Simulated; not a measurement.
# Zn(0001) / 1 layer Os(0001) / Zn(0001): conductance against the functional, part 2 of 2

Aim: how far does the functional move the conductance of Zn(0001) / 1 layer Os(0001) / Zn(0001), and what does each rung cost?

unnamed code; plane-wave DFT, LDA, PAW files; ballistic transport by layer matching (Landauer), zero bias (the session's first sound run).

So far, junction conductance per cell (G₀): step 2 (rung 1, LDA) 0.348; step 3 (PBEsol) 0.356; step 4 (PBE) 0.355. Also lead conductance per cell (G₀): step 2 0.709; step 3 0.720; step 4 0.719.

### 5. Rung 4

This rung of a ladder sets the functional to rpbe, with a cutoff of 420 eV.

This step: plane-wave DFT, RPBE, PAW files; ballistic transport by layer matching (Landauer), zero bias.

Contents of input.yaml:

```yaml
crystal:
  lattice:
    - [2.6648, 0.0, 0.0]
    - [-1.3324, 2.307784496, 0.0]
    - [0.0, 0.0, 24.5337975388]
  atoms:
    - { symbol: Zn, position: [0.3333333333, 0.6666666667, 0.0504069946] }
    - { symbol: Zn, position: [0.6666666667, 0.3333333333, 0.1512209838] }
    - { symbol: Zn, position: [0.3333333333, 0.6666666667, 0.252034973] }
    - { symbol: Zn, position: [0.6666666667, 0.3333333333, 0.3528489622] }
    - { symbol: Os, position: [0.3333333333, 0.6666666667, 0.4495930054] }
    - { symbol: Zn, position: [0.6666666667, 0.3333333333, 0.5463370486] }
    - { symbol: Zn, position: [0.3333333333, 0.6666666667, 0.6471510378] }
    - { symbol: Zn, position: [0.6666666667, 0.3333333333, 0.747965027] }
    - { symbol: Zn, position: [0.3333333333, 0.6666666667, 0.8487790162] }
    - { symbol: Zn, position: [0.6666666667, 0.3333333333, 0.9495930054] }
kpoints:
  mp_grid: { grid: [14, 14, 2] }
hamiltonian:
  xc: rpbe
scf:
  occupations: { method: fermi_dirac, width: 0.1 }
output:
  transmission:
    leads: [[0, 2]]
    kmesh: [20, 20]
    e_range: [-0.27, 0.27]
    de: 0.036
```

Launch:

```console
> dft run input.yaml --threads 4 --pin off --max-ram 8192MiB --backend cpu --events-out ev --progress --plain --runs-dir out
```

Numbers of over 12 decimals in the logs are rounded to 6 here.

The log of the run:

```text
[...]
Crystal: 10 atoms, lattice volume = 150.878 Å³
Basis set: ecut = 420 eV, 3003 PW (Γ)
Bands: 75, of which v1, the nominal top of the filled ones, is band 62 counted from 1 (61 counted from 0)
Symmetry: 12 space group operations
[...]
k-points: 48 of 392 (time reversal used)
[...]
--- Transmission ---
  basis      : 55 plane waves across, 32 finite elements along
  points     : 44, standing for a mesh of 20 x 20
[...]
filled         : 35.3 meV under the level at which it is neutral
    channels       : 7.525000e-1 a spin
[...]
slowest decay  : 0.0286 /Å at (0.3500, 0.0500)
  junction   : crystal 0 to crystal 0, -0.70 to 18.89 Å
    transmission   : 3.573532e-1 a spin
[...]
resistance     : 1.1245e-3 Ω µm² beyond half of each lead's own
[key lines of the parts left out:]
SCF converged after 10 iterations
Free energy (F): -41316.903314 eV
Fermi energy:    12.498778 eV
```

Elapsed: 9.6 s, on 4 threads of AMD EPYC 9R45, shared host; peak memory 0.82 GiB.

Numbers from this step:

| Property | Result |
| --- | --- |
| free energy | -41316.9033 eV |
| energy at zero smearing | -41316.8398 eV |
| Fermi energy | 12.50 eV |
| step of the lead's potential | 43.6 meV |
| ballistic conductance of the lead | 9.12e14 S/m² |
| estimated errors of the lead's conductance | 0, 16.5, 0.8 % (band edges, k-mesh, distance from neutral) |
| lead conductance per cell | 0.7236 G₀ |
| conductance of the junction | 4.50e14 S/m² |
| junction conductance per cell | 0.3573 G₀ |
| estimated errors of the junction's conductance | 0.1, 0, 18, 10.4, 0.3 % (energy step, band edges, k-mesh, leads' steps, distance from neutral) |
| area resistance that the stack adds (contact term taken off, spin by spin) | 1.125 fΩ m² |

Per spin. Transmission, zone mean against energy, zero at the Fermi level:

```csv
energy (eV),"transmission, zone mean"
-0.270,0.328
-0.234,0.343
-0.198,0.341
-0.162,0.349
-0.126,0.350
-0.090,0.353
-0.054,0.355
-0.018,0.358
0.018,0.357
0.054,0.358
0.090,0.364
0.126,0.366
0.162,0.368
0.198,0.360
0.234,0.368
0.270,0.373
```

The conductance of the junction is 4.5e14 S/m², 0.72 % over the 4.5e14 S/m² of the last finished run, within the error estimates, leads' steps apart, of 18 and 18 %.

### 6. Rung 5, cutoff 500 eV

This rung of a ladder sets the functional to r2scan, with a cutoff of 500 eV.

This step: plane-wave DFT, r2SCAN, PAW files; ballistic transport by layer matching (Landauer), zero bias.

Edit input.yaml of step 5 so:

```diff
@@ -19,3 +19,3 @@
 hamiltonian:
-  xc: rpbe
+  xc: r2scan
 scf:
```

The log of the run:

```text
[...]
Crystal: 10 atoms, lattice volume = 150.878 Å³
Basis set: ecut = 500 eV, 3809 PW (Γ), exchange–correlation on 80×80×720 points (64 copies of the dense FFT grid, shifted against one another)
Bands: 75, of which v1, the nominal top of the filled ones, is band 62 counted from 1 (61 counted from 0)
Symmetry: 12 space group operations
[...]
k-points: 48 of 392 (time reversal used)
[...]
--- Transmission ---
  basis      : 61 plane waves across, 34 finite elements along
  points     : 44, standing for a mesh of 20 x 20
[...]
filled         : 35.8 meV under the level at which it is neutral
    channels       : 7.525000e-1 a spin
[...]
slowest decay  : 0.0338 /Å at (0.3500, 0.0500)
  junction   : crystal 0 to crystal 0, -0.70 to 18.89 Å
    transmission   : 3.454812e-1 a spin
[...]
resistance     : 1.1567e-3 Ω µm² beyond half of each lead's own
[key lines of the parts left out:]
SCF converged after 12 iterations
Free energy (F): -41327.813314 eV
Fermi energy:    12.211525 eV
```

Run time: 16 s. Hardware: 4 threads; peak memory 1.1 GiB.

This step gave:

* free energy: -41327.8133 eV
* energy at zero smearing: -41327.7529 eV
* Fermi energy: 12.21 eV
* step of the lead's potential: 55 meV
* ballistic conductance of the lead: 8.86e14 S/m²
* estimated errors of the lead's conductance: 0, 16.2, 0.8 % (band edges, k-mesh, distance from neutral)
* lead conductance per cell: 0.7034 G₀
* conductance of the junction: 4.38e14 S/m²
* junction conductance per cell: 0.3473 G₀
* estimated errors of the junction's conductance: 0.1, 0, 18.4, 12.8, 0.3 % (energy step, band edges, k-mesh, leads' steps, distance from neutral)
* area resistance that the stack adds (contact term taken off, spin by spin): 1.157 fΩ m²

The conductance of the junction is 4.4e14 S/m², 2.8 % under the 4.5e14 S/m² of the last finished run, within the error estimates, leads' steps apart, of 18 and 18 %.

### 7. The ladder

Times are for 4 threads of AMD EPYC 9R45, shared host. Results by setting:

```csv
no.,rung,conductance of the junction (S/m²),"area resistance that the stack adds (contact term taken off, spin by spin) (fΩ m²)",time,memory (GiB)
1,lda,4.39e14,1.159,10 s,0.82
2,pbesol,4.48e14,1.128,9.8 s,0.82
3,pbe,4.47e14,1.133,9.9 s,0.82
4,rpbe,4.50e14,1.125,9.6 s,0.82
5,r2scan,4.38e14,1.157,16 s,1.1
```

The runs together. The transmission, zone mean by energy, zero at the Fermi level:

```csv
energy (eV),lda,pbesol,pbe,rpbe,r2scan
-0.270,0.321,0.327,0.326,0.328,0.319
-0.234,0.331,0.337,0.340,0.343,0.328
-0.198,0.332,0.339,0.338,0.341,0.331
-0.162,0.338,0.345,0.345,0.349,0.338
-0.126,0.339,0.348,0.347,0.350,0.341
-0.090,0.343,0.351,0.350,0.353,0.344
-0.054,0.347,0.354,0.353,0.355,0.347
-0.018,0.350,0.356,0.355,0.358,0.349
0.018,0.349,0.356,0.355,0.357,0.345
0.054,0.348,0.355,0.354,0.358,0.348
0.090,0.351,0.361,0.360,0.364,0.353
0.126,0.355,0.362,0.362,0.366,0.353
0.162,0.366,0.371,0.369,0.368,0.362
0.198,0.347,0.356,0.356,0.360,0.342
0.234,0.363,0.364,0.364,0.368,0.350
0.270,0.376,0.374,0.373,0.373,0.346
```

### 8. Summary of results

| Quantity | Value |
| --- | --- |
| conductance, functional lda | 0.4389×10¹⁵ S/m² |
| conductance, functional pbesol | 0.4482×10¹⁵ S/m² |
| conductance, functional pbe | 0.4469×10¹⁵ S/m² |
| conductance, functional rpbe | 0.4502×10¹⁵ S/m² |
| conductance, functional r2scan | 0.4376×10¹⁵ S/m² |

Over the ladder the conductance spans 2.9 %. The choices span 2.9 % in the conductance and a factor of 1.6 in time; none of them is the reference. Spin-orbit coupling is left out, which matters for Os. A lead's potential steps by up to 55 meV from period to period, which the log calls too much, so longer leads could move the result. The program's error estimate for the conductance, leads' steps apart, is near 18 %. The program's estimate of the error from the leads' steps alone runs to 34 %. Os(0001) is compressed by 2.5 % in plane to fit Zn(0001).

[Logs are printed without paths, hosts, clocks, repeated set-up lines and the standing remarks that a program may print on its own settings, such as how far it seeks lower states.]

[Hosts, paths, dates, database ids (printed as entryN), source tags and the programs' standing remarks are cut or masked in the printed files.]
